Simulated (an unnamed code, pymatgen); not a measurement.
**Na₄ScBe: calculated diffraction lines**

```cif
data_sample
_cell_length_a 5.79674
_cell_length_b 5.79674
_cell_length_c 5.32488
_cell_angle_alpha 90.0000
_cell_angle_beta 90.0000
_cell_angle_gamma 120.0000
_space_group_name_H-M_alt 'P-6m2'
_space_group_IT_number 187
loop_
_space_group_symop_operation_xyz
  'x,y,z'
  '-x+y,-x,-z'
  '-y,x-y,z'
  'x,y,-z'
  '-x+y,-x,z'
  '-y,x-y,-z'
  '-y,-x,-z'
  'x,x-y,z'
  '-x+y,y,-z'
  '-y,-x,z'
  'x,x-y,-z'
  '-x+y,y,z'
loop_
_atom_site_label
_atom_site_type_symbol
_atom_site_fract_x
_atom_site_fract_y
_atom_site_fract_z
_atom_site_occupancy
  Sc1 Sc 0.000000 0.000000 0.000000 1
  Na1 Na 0.49364 0.98727 0.500000 1
  Na2 Na 0.666667 0.333333 0.000000 1
  Be1 Be 0.333333 0.666667 0.000000 1
```

The structure is made up (other elements in a known structure type) and was relaxed with DFT (PBE) in that symmetry; it need not be stable.

Give the powder pattern for Mo Kα1 X-rays, λ = 0.7093 Å, 2θ from 1° to 30° (lines of intensity 0.1 or more; isotropic B of 0.63 Å² (Sc), 0.72 Å² (Na) and 0.96 Å² (Be)).

```csv
2θ (°),d (Å),I,hkl
7.638,5.3249,0.3,001
8.102,5.0201,4.1,100
11.143,3.6528,87.5,101
14.057,2.8984,19.3,110
15.310,2.6624,42.5,002
16.016,2.5457,100.0,111
16.245,2.5101,52.3,200
17.344,2.3521,1.4,102
17.973,2.2705,15.7,201
20.842,1.9607,11.7,112
21.545,1.8974,2.5,210
22.394,1.8264,38.8,202
22.889,1.7873,19.7,211
24.471,1.6734,8.8,103
24.472,1.6734,3.5,300
25.671,1.5964,22.7,301
26.538,1.5452,2.4,212
27.100,1.5137,18.2,113
28.330,1.4492,3.3,203
28.331,1.4492,16.9,220
28.993,1.4168,3.9,302
29.514,1.3923,0.2,310
```

The strongest lines are 111 at 16.02°, 101 at 11.14° and 200 at 16.25°. These are simulated lines (pymatgen; kinematic powder X-ray diffraction, neutral independent atoms without anomalous dispersion, Lorentz-polarisation factor of an unpolarised beam without monochromator).

Intensity goes as |F|² × multiplicity × Lorentz-polarisation factor, with F = Σ f exp(−B s²) × Σ exp 2πi(hx + ky + lz) over the elements, s = sin θ/λ (f in electrons):

| hkl | s (Å⁻¹) | Sc: f·T × phase sum | Na: f·T × phase sum | Be: f·T × phase sum | abs F | m | LP | I |
| --- | --- | --- | --- | --- | --- | --- | --- | --- |
| 111 | 0.196 | 14.87 × (1.00) | 8.14 × (1.99) | 2.01 × (1.00) | 33.0 | 12 | 100.1 | 100.0 |
| 211 | 0.280 | 12.29 × (1.00) | 6.79 × (0.49-0.55i) | 1.60 × (-0.50+0.87i) | 15.0 | 24 | 47.9 | 19.7 |
| 103 | 0.299 | 11.77 × (1.00) | 6.49 × (0.50-1.03i) | 1.54 × (-0.50+0.87i) | 15.2 | 12 | 41.7 | 8.8 |

For 111, |F| is 67 % of what all atoms in phase would give; for 211 it is 37 %.

Predict the lines for neutrons of λ = 1.5402 Å, 5° to 60° (lines of intensity 1 or more), with no thermal factor.

```
2θ (°)   d (Å)      I  hkl
16.631  5.3249   15.5  001
17.648  5.0201    6.6  100
24.342  3.6528   30.6  101
30.817  2.8984   34.9  110
33.626  2.6624   29.2  002
35.217  2.5457  100.0  111
35.734  2.5101   20.6  200
38.223  2.3521    3.0  102
39.654  2.2705    3.4  201
46.253  1.9607   33.5  112
47.891  1.8974    1.2  210
49.878  1.8264   22.9  202
51.045  1.7873   17.7  211
51.427  1.7750    1.9  003
54.799  1.6734    7.1  103
54.801  1.6734   12.6  300
57.684  1.5964   43.3  301
59.787  1.5452    1.6  212
```

The strongest lines are 111 at 35.22°, 301 at 57.68° and 110 at 30.82°. These are simulated lines (pymatgen; kinematic powder neutron diffraction, constant wavelength, bound coherent scattering lengths of natural elements, Lorentz factor 1/(sin² θ cos θ), nuclear scattering alone).

Scattering powers: Sc Z = 21, b = 12.29 fm, Na Z = 11, b = 3.63 fm and Be Z = 4, b = 7.79 fm.

Wall times of the underlying runs (Na4ScBe), all on 4 threads of Arm Neoverse V2, shared host:

| program | run | level | atoms | k-mesh | cutoff | wall time |
| --- | --- | --- | --- | --- | --- | --- |
| pymatgen | X-ray powder pattern | – | – | – | – | 1.2 s |
| pymatgen | neutron powder pattern | – | – | – | – | 1.3 s |
| unnamed code | cell relaxation | PBE | 6 | 5×5×6 | 420 eV | 19 s |

[Logs are printed without paths, hosts, clocks, repeated set-up lines and the standing remarks that a program may print on its own settings, such as how far it seeks lower states.]

[A formula made up here can match a known compound.]
